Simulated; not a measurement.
# Simulated STM of Au(111)-(√3×√3)R30°-Cs, top site, part 2 of 3

What would an STM show on Au(111)-(√3×√3)R30°-Cs, top site at several biases?

Plane-wave DFT, LDA, built-in PAW (the session's first sound run).

So far, work function, upper face (eV): step 2 (relaxing the slab) 1.97.

## Step 3: Band densities for the images

This step: plane-wave DFT, LDA, built-in PAW; Tersoff-Hamann images.

In the Tersoff-Hamann model the current follows the density of the states between the Fermi level and the bias, at the tip's place. That density is a faint tail, so the mesh is dense, empty bands are added and converged tightly, and narrow windows give the spectrum.

input.yaml

```yaml
crystal:
  lattice:
    - [4.9969590753, 0.0, 0.0]
    - [2.4984795376, 4.3274935009, 0.0]
    - [0.0, 0.0, 27.9420221252]
  atoms:
    - { symbol: Au, position: [0.0, 0.0, 0.3042013195] }
    - { symbol: Au, position: [0.3333333333, 0.3333333333, 0.3042013195] }
    - { symbol: Au, position: [0.6666666667, 0.6666666667, 0.3042013195] }
    - { symbol: Au, position: [0.0, 0.66666667, 0.3885040621] }
    - { symbol: Au, position: [0.33333333, 0.0, 0.3885040621] }
    - { symbol: Au, position: [0.66666667, 0.33333333, 0.3885040621] }
    - { symbol: Au, position: [0.0, 0.3404504044, 0.4707791293] }
    - { symbol: Au, position: [0.3404504044, 0.6595495956, 0.4707791293] }
    - { symbol: Au, position: [0.6595495956, 0.0, 0.4707791293] }
    - { symbol: Au, position: [0.0, 0.0, 0.5492784662] }
    - { symbol: Au, position: [0.3333333333, 0.3333333333, 0.5584433964] }
    - { symbol: Au, position: [0.6666666667, 0.6666666667, 0.5584433964] }
    - { symbol: Cs, position: [0.0, 0.0, 0.6582510743] }
kpoints:
  mp_grid: { grid: [18, 18, 1] }
hamiltonian:
  xc: lda
scf:
  occupations: { method: fermi_dirac, width: 0.05 }
  convergence: { dr2_threshold: 1.0e-09 }
  n_extra_bands: 26
efield:
  axis: 3
  dipole_correction: true
  ramp_position: 0.97
  ramp_width: 0.06
output:
  band_densities:
    - { e_range: [-0.1, 0] }
    - { e_range: [-0.5, 0] }
    - { e_range: [-1.0, 0] }
    - { e_range: [0, 0.1] }
    - { e_range: [0, 0.5] }
    - { e_range: [0, 1.0] }
    - { e_range: [-2.0, -1.8] }
    - { e_range: [-1.8, -1.6] }
    - { e_range: [-1.6, -1.4] }
    - { e_range: [-1.4, -1.2] }
    - { e_range: [-1.2, -1.0] }
    - { e_range: [-1.0, -0.8] }
    - { e_range: [-0.8, -0.6] }
    - { e_range: [-0.6, -0.4] }
    - { e_range: [-0.4, -0.2] }
    - { e_range: [-0.2, 0.0] }
    - { e_range: [0.0, 0.2] }
    - { e_range: [0.2, 0.4] }
    - { e_range: [0.4, 0.6] }
    - { e_range: [0.6, 0.8] }
    - { e_range: [0.8, 1.0] }
    - { e_range: [1.0, 1.2] }
    - { e_range: [1.2, 1.4] }
    - { e_range: [1.4, 1.6] }
    - { e_range: [1.6, 1.8] }
    - { e_range: [1.8, 2.0] }
  band_residual_tolerance: 0.0001
  dos: { projected: true, e_range: [-5, 4] }
  write_potential: true
  write_density: true
  volumetric_format: npy
```

Launch:

```sh
dft run input.yaml --threads 4 --pin off --max-ram 12288MiB --backend cpu --events-out ev --progress --plain --runs-dir out
```

Numbers of over 12 decimals in the logs are rounded to 6 here.

What it wrote:

```text
[...]
Crystal: 13 atoms, lattice volume = 604.227 Å³
Basis set: ecut = 420 eV, 11859 PW (Γ)
Bands: 145, of which v1, the nominal top of the filled ones, is band 119 counted from 1 (118 counted from 0)
Symmetry: 6 space group operations
[...]
k-points: 37 of 324 (time reversal used)
[...]
SCF iter   1: F=—  HF=-159882.611017 eV  |F-HF|=—  |Δ(HF+E_count)|=         —  Δρ=5.39e-3  dr2=1.10e0  ethr=1.77e-3  p=0.289 e·Å  D=8.64e-2 V/Å  ΔV_dip=-2.42 eV  dr2_dipole=7.81e-1  V_vac-E_F(+/−)=2.61/5.03 eV  ⟨swp⟩=7.9  Hψ=23136  notcnv=0  defer=364
[...]
SCF iter  12: F=-159882.531408 eV  HF=-159882.531408 eV  |F-HF|=4.37e-10  |Δ(HF+E_count)|=  9.02e-10  Δρ=1.97e-7  dr2=4.18e-10  ethr=1.00e-12  p=0.441 e·Å  D=1.32e-1 V/Å  ΔV_dip=-3.69 eV  dr2_dipole=1.65e-11  V_vac-E_F(+/−)=1.90/5.59 eV  ⟨swp⟩=19.6  Hψ=28913  notcnv=0
SCF 1 converged in 12 iterations: F = -159882.531408 eV  dr2 = 4.18e-10
[...]
SCF converged after 12 iterations
Free energy (F): -159882.531408 eV
[...]
Internal energy: -159882.498663 eV  (E = F + TS)
E sigma→0 (E₀):  -159882.515036 eV
Entropy (-TS):   -0.032745 eV (-2.519 meV/atom)
Fermi energy:    5.326106 eV
Dipole field:    D = 0.132014 V/Å  (p = 0.440818 e·Å, saw-weighted, corrected)
Work function:   Φ+ = 1.8976 eV   Φ− = 5.5864 eV
[...]
--- Band table (eV; the first three rows and the last of 37) ---
  k-point 0: bands = [... 115 lower, 3.5253, 4.8593, 5.6284, 6.6660, 7.4511, 8.0001, 8.0001, 8.0024, ... 22 higher]
  k-point 1: bands = [... 115 lower, 3.6517, 4.9412, 5.6718, 6.6996, 7.3818, 7.5149, 7.7732, 7.8122, ... 22 higher]
  k-point 2: bands = [... 115 lower, 3.9067, 5.1333, 5.8061, 6.7713, 6.7990, 7.4319, 7.5191, 7.5499, ... 22 higher]
  k-point 36: bands = [... 115 lower, 3.4512, 3.4849, 3.4849, 4.4702, 4.4702, 4.5875, 6.6051, 6.6051, ... 22 higher]
--- Band densities, each state counted as filled ---
  window                                       electrons  max residual (eV)  cut levels
  e_range: [-0.1, 0]                            0.259259             2.7e-6           0
  e_range: [-0.5, 0]                            2.135802             2.7e-6           0
  e_range: [-1, 0]                              3.950617             2.7e-6           0
  e_range: [0, 0.1]                             0.370370             4.7e-6           0
  e_range: [0, 0.5]                             2.376543             1.2e-5           0
  e_range: [0, 1]                               4.913580             3.0e-5           0
  e_range: [-2, -1.8]                           5.777778             2.4e-6           0
  e_range: [-1.8, -1.6]                         3.296296             2.4e-6           0
  e_range: [-1.6, -1.4]                         1.092593             1.9e-6           0
  e_range: [-1.4, -1.2]                         0.814815             2.3e-6           0
  e_range: [-1.2, -1]                           0.629630             2.4e-6           0
  e_range: [-1, -0.8]                           0.876543             2.1e-6           0
  e_range: [-0.8, -0.6]                         0.827160             2.2e-6           0
  e_range: [-0.6, -0.4]                         0.709877             2.1e-6           0
  e_range: [-0.4, -0.2]                         0.611111             1.8e-6           0
  e_range: [-0.2, 0]                            0.925926             2.7e-6           0
  e_range: [0, 0.2]                             1.037037             7.2e-6           0
  e_range: [0.2, 0.4]                           0.820988             1.2e-5           0
  e_range: [0.4, 0.6]                           1.148148             2.8e-5           0
  e_range: [0.6, 0.8]                           0.944444             3.0e-5           0
  e_range: [0.8, 1]                             0.962963             2.8e-5           0
  e_range: [1, 1.2]                             1.500000             2.4e-5           0
  e_range: [1.2, 1.4]                           0.765432             2.5e-5           0
  e_range: [1.4, 1.6]                           1.592593             2.8e-5           0
  e_range: [1.6, 1.8]                           1.283951             2.3e-5           0
  e_range: [1.8, 2]                             1.518519             1.8e-5           0
```

Elapsed: 2.3 min, on 4 threads of Arm Neoverse V2, shared host; peak memory 3.9 GiB.

Numbers from this step:

```yaml
energy_at_zero_smearing: -159882.5150 eV
work_function_upper_face: 1.898 eV
work_function_lower_face: 5.586 eV
dipole_along_the_normal: 0.4408 e·Å
decay_constant_at_minus_0p1_v: 0.5112 Å⁻¹
decay_constant_at_minus_0p5_v: 0.5492 Å⁻¹
decay_constant_at_minus_1_v: 0.5693 Å⁻¹
decay_constant_at_plus_0p1_v: 0.5275 Å⁻¹
step_between_the_vacuum_levels: -3.689 eV
```

Tip height over the top atom over a1 and a2. Constant current at the density 1.687e-04 e/Å^3, sample bias +0.1 V.

Ten even steps from '0' (3.489 Å) to '9' (3.517 Å):
```
999876432112346789
999876532111235678
888876532111123567
777776532100012356
566665432100001234
445554432100000123
233333322110000112
222222222111000111
111111111111111111
211100011122222222
221100001122333333
432100000123445554
543210000123456666
765321000123567777
876532111123567888
987653211123567899
998764321123467899
999875422122457899
```
Columns: a1 from 0 to 0.944; rows upwards: a2 from 0 to 0.944.

Tip height over the top atom over a1 and a2. Constant current at the density 2.292e-04 e/Å^3, sample bias -0.1 V.

Values in Å, 12 rows by 16 columns, each cell a mean:
```
3.484 3.484 3.486 3.490 3.494 3.498 3.501 3.504 3.505 3.505 3.504 3.502 3.498 3.494 3.490 3.486
3.488 3.487 3.488 3.490 3.494 3.497 3.501 3.503 3.505 3.505 3.505 3.504 3.501 3.498 3.494 3.491
3.495 3.493 3.493 3.494 3.496 3.498 3.501 3.503 3.504 3.505 3.506 3.505 3.504 3.502 3.500 3.498
3.500 3.498 3.497 3.497 3.499 3.500 3.501 3.503 3.505 3.505 3.506 3.506 3.505 3.504 3.504 3.502
3.504 3.503 3.502 3.502 3.502 3.502 3.503 3.504 3.505 3.505 3.506 3.506 3.506 3.505 3.505 3.504
3.505 3.505 3.505 3.504 3.504 3.504 3.505 3.505 3.505 3.505 3.505 3.505 3.504 3.505 3.505 3.505
3.504 3.505 3.505 3.505 3.505 3.505 3.505 3.505 3.505 3.504 3.504 3.503 3.502 3.502 3.503 3.503
3.502 3.503 3.505 3.505 3.506 3.506 3.506 3.505 3.505 3.504 3.502 3.501 3.500 3.499 3.500 3.501
3.497 3.499 3.501 3.503 3.504 3.505 3.506 3.505 3.504 3.503 3.501 3.499 3.496 3.494 3.494 3.495
3.491 3.494 3.497 3.500 3.503 3.504 3.505 3.505 3.504 3.503 3.500 3.497 3.494 3.491 3.489 3.489
3.485 3.488 3.491 3.496 3.500 3.503 3.504 3.505 3.505 3.503 3.501 3.498 3.493 3.489 3.486 3.484
3.482 3.484 3.488 3.492 3.497 3.500 3.503 3.505 3.505 3.504 3.502 3.499 3.495 3.490 3.486 3.483
```
Columns: a1 from 0 to 0.944; rows upwards: a2 from 0 to 0.944.

Tip height over the top atom over a1 and a2. Constant current at the density 5.486e-04 e/Å^3, sample bias -0.5 V.

Ten even steps from '0' (3.483 Å) to '9' (3.535 Å):
```
999865321001235689
898865421000124568
788765431000013456
666665431000001345
455554321000000123
334443321000000012
222332211000000001
111111111000000000
000000000000000000
100000000011111111
110000000012223322
321000000012334443
432100000012345555
654310000013456666
765431000013456788
886542100012456889
998653210012356899
998764321011346789
```
Columns: a1 from 0 to 0.944; rows upwards: a2 from 0 to 0.944.

Tip height over the top atom over a1 and a2. Constant current at the density 6.385e-04 e/Å^3, sample bias -1 V.

Ten even steps from '_' (3.471 Å) to '@' (3.557 Å):
```
@@@@@@%%**++--::........::--++**%%@@
%%@@%%%%##++==::....__....::==++##%%
##%%%%##**++==--....____....--==++**
****##****++==--....______....--==++
==++++++++==--::....________....::--
----======----::....__________....::
::::::----::::::....____________....
....................______________..
....................................
....______________..................
::....____________....::::::----::::
--::....__________....::----======--
==--::....________....::--==++++++++
**++==--....______....--==++****##**
##**++==--....____....--==++**##%%%%
%%%%##++==::....__....::==++##%%%%@@
@@@@%%**++--::........::--++**%%@@@@
@@@@%%##**==--::......::--==**##%%@@
```
Columns: a1 from 0 to 0.944; rows upwards: a2 from 0 to 0.944.

Density over a1 and a2. Constant height 3.5 Å over the top atom, sample bias +0.1 V.

Ten even steps from '_' (1.67 × 1e-4 e/Å³) to '@' (1.71 × 1e-4 e/Å³):
```
@@@@@@%%##**==--::....::--==**##%%@@
@@@@@@%%##**++--::......::--++**##%%
%%%%%%%%##**++--::........::--++**##
**######****++--::..______..::--++**
++********++==--::..________..::--==
====++++++====--::..__________..::--
::------------::::....________....::
..::::::::::::::........______......
....................................
........______........::::::::::::::
::::....________....::::------------
==--::..__________..::--====++++++==
++==--::..________..::--==++********
****++--::..______..::--++****######
%%##**++--::........::--++**##%%%%%%
@@%%##**++--::......::--++**##%%@@@@
@@@@%%##**==--::....::--==**##%%@@@@
@@@@@@%%**++==::......::==++**%%@@@@
```
Columns: a1 from 0 to 0.944; rows upwards: a2 from 0 to 0.944.

Table of local density of states 4 A over the top atom by energy, zero at the Fermi level; values in e/(Å³ eV):

```tsv
energy (eV)	mean over the cell	over Cs (atom 13)
-1.90	1.1e-5	1.7e-5
-1.70	2.2e-5	3.0e-5
-1.50	3.8e-5	4.5e-5
-1.30	4.4e-5	5.4e-5
-1.10	2.6e-5	3.4e-5
-0.90	7.9e-5	9.3e-5
-0.70	1.4e-4	1.7e-4
-0.50	9.0e-5	1.1e-4
-0.30	4.7e-4	4.9e-4
-0.10	0.00105	0.00107
-0.05	0.00140	0.00140
0.05	0.00101	0.00103
0.10	0.00214	0.00213
0.30	0.00318	0.00316
0.50	0.00498	0.00491
0.70	0.00328	0.00334
0.90	0.00579	0.00526
1.10	0.00551	0.00481
1.30	0.00410	0.00447
1.50	0.0104	0.00695
1.70	0.00559	0.00453
1.90	0.00631	0.00707
```

States from 0 to 0.1 eV. Table of planar mean of the window's density by height over the top atom:

```tsv
height over the top atom (Å)	planar mean of the window's density (e/Å³)
1.50	5.4e-4
1.75	5.3e-4
2.00	4.9e-4
2.25	4.4e-4
2.50	3.8e-4
2.75	3.2e-4
3.00	2.6e-4
3.25	2.1e-4
3.50	1.7e-4
3.75	1.3e-4
4.00	1.0e-4
4.25	7.7e-5
4.50	5.8e-5
4.75	4.3e-5
5.00	3.2e-5
5.25	2.3e-5
5.50	1.7e-5
5.75	1.2e-5
6.00	8.9e-6
6.25	6.3e-6
6.50	4.5e-6
6.75	3.2e-6
7.00	2.2e-6
7.25	1.6e-6
```

Projected DOS per atom over height of the atomic layer and energy from the Fermi level. Layers: Au3 Au3 Au3 Au3 Cs from below.

Ten even steps from '_' (0.03 states/eV) to '@' (3.07 states/eV), each cell a mean:
```
__________
__________
__________
__________
__________
__________
________..
________::
________::
________..
__________
__________
__________
--::....__
%%@@%%==__
##++++++__
@@++**@@__
**==++##__
%%++==##__
@@++==%%__
%%@@%%@@__
==******__
```
Columns: height of the atomic layer (Å) from 8.5 to 18.4 (not evenly spaced); rows upwards: energy from the Fermi level (eV) from -4.97 to 3.92.

Band density in the ca plane at fractional y = 0.000, with atoms of Au and Cs within 0.2 Å of it.

Values in units of 1e-3 Å⁻³, 7 rows by 16 columns, each cell a mean:
```
1.3 0.6 0.6 0.6 0.6 0.8 2.3 1.6 0.3 0.9 1.1 0.4 0.3 0.2 0.1 0.0
0.5 0.6 0.5 1.3 1.9 0.8 0.7 0.8 0.3 0.3 0.4 0.5 0.4 0.2 0.1 0.0
0.5 0.6 0.4 2.4 3.3 1.1 0.6 0.7 0.5 0.6 0.7 0.6 0.4 0.2 0.1 0.0
0.6 1.0 1.0 0.8 0.7 0.6 0.6 0.7 0.5 0.7 0.8 0.7 0.4 0.2 0.1 0.0
0.9 3.3 3.7 0.7 0.6 0.5 0.6 0.6 0.4 0.5 0.6 0.6 0.4 0.2 0.1 0.0
0.7 1.4 1.1 0.6 0.6 0.5 0.7 0.9 0.3 0.5 0.4 0.5 0.4 0.2 0.1 0.0
1.9 0.6 0.6 0.6 0.6 1.0 3.4 1.8 0.3 0.8 1.4 0.4 0.3 0.2 0.1 0.0
```
Columns run along c (16.0 Å, from fractional 0.32 to 0.89 of the cell), rows up along a (5.0 Å). Atoms in or near the plane, at fractional coordinates: Au at (0.39, 0.33), Au at (0.47, 0.66), Au at (0.55, 0.00), Cs at (0.66, 0.00).

Band density in the ca plane at fractional y = 0.000, with atoms of Au and Cs within 0.2 Å of it.

Ten steps, logarithmic in the rise over the least value, from '0' (0.000 Å⁻³) to '9' (0.058 Å⁻³), each cell a mean:
```
85344444444554358987654234355332222110000000
64344444445665457876653234443222222110000000
54444444456876545655543222222233221110000000
44444444578998644555544322222333221110000000
44444444578998644455544333333333221110000000
44455554567887544455544433333333221110000000
44466765456665444555544433333333221110000000
44578987544554444555544433333333221110000000
44689998644444444455444333233333221110000000
44578987544454445555543322222333221110000000
54456765444554456766553223432222221110000000
74345554444554457887653234454322222110000000
96334444444444358997764133255332222110000000
```
Columns run along c (16.0 Å, from fractional 0.32 to 0.89 of the cell), rows up along a (5.0 Å). Atoms in or near the plane, at fractional coordinates: Au at (0.39, 0.33), Au at (0.47, 0.66), Au at (0.55, 0.00), Cs at (0.66, 0.00).

Band density in the ca plane at fractional y = 0.000, with atoms of Au and Cs within 0.2 Å of it.

Values in units of 1e-2 Å⁻³, 7 rows by 16 columns, each cell a mean:
```
1.7 0.7 0.7 0.8 1.2 1.3 5.8 2.0 0.4 0.6 0.5 0.2 0.1 0.0 0.0 0.0
0.7 0.7 0.7 2.2 5.2 1.2 1.5 1.0 0.4 0.2 0.2 0.2 0.1 0.0 0.0 0.0
0.6 0.8 0.7 3.9 7.8 1.4 0.9 1.0 0.6 0.3 0.3 0.2 0.1 0.0 0.0 0.0
0.7 2.5 2.5 1.3 2.4 0.8 1.0 1.1 0.6 0.4 0.3 0.2 0.1 0.0 0.0 0.0
0.8 6.1 6.2 0.9 0.8 0.6 1.0 0.9 0.5 0.3 0.3 0.2 0.1 0.0 0.0 0.0
0.9 2.9 2.5 0.8 0.9 0.9 2.3 1.2 0.3 0.4 0.3 0.2 0.1 0.0 0.0 0.0
2.5 0.8 0.8 0.7 0.8 1.5 7.3 2.3 0.4 0.5 0.6 0.2 0.1 0.0 0.0 0.0
```
Columns run along c (16.0 Å, from fractional 0.32 to 0.89 of the cell), rows up along a (5.0 Å). Atoms in or near the plane, at fractional coordinates: Au at (0.39, 0.33), Au at (0.47, 0.66), Au at (0.55, 0.00), Cs at (0.66, 0.00).

By hand: a state at energy E under a flat barrier decays with κ = 0.512 √(barrier in eV) Å⁻¹. For the window at +0.1 V the mean barrier is 1.90 − (+0.05) = 1.85 eV, so κ = 0.70 Å⁻¹ for states at the zone centre; the fit gives 0.53 Å⁻¹. It is smaller, as where the barrier has not reached its full height so near the surface.

Over the biases and setpoints the corrugation runs from 0.024 to 0.086 Å.

(Continued in part 3 of 3.)

[Logs are printed without paths, hosts, clocks, repeated set-up lines and the standing remarks that a program may print on its own settings, such as how far it seeks lower states.]

[Hosts, paths, dates, database ids (printed as entryN), source tags and the programs' standing remarks are cut or masked in the printed files.]
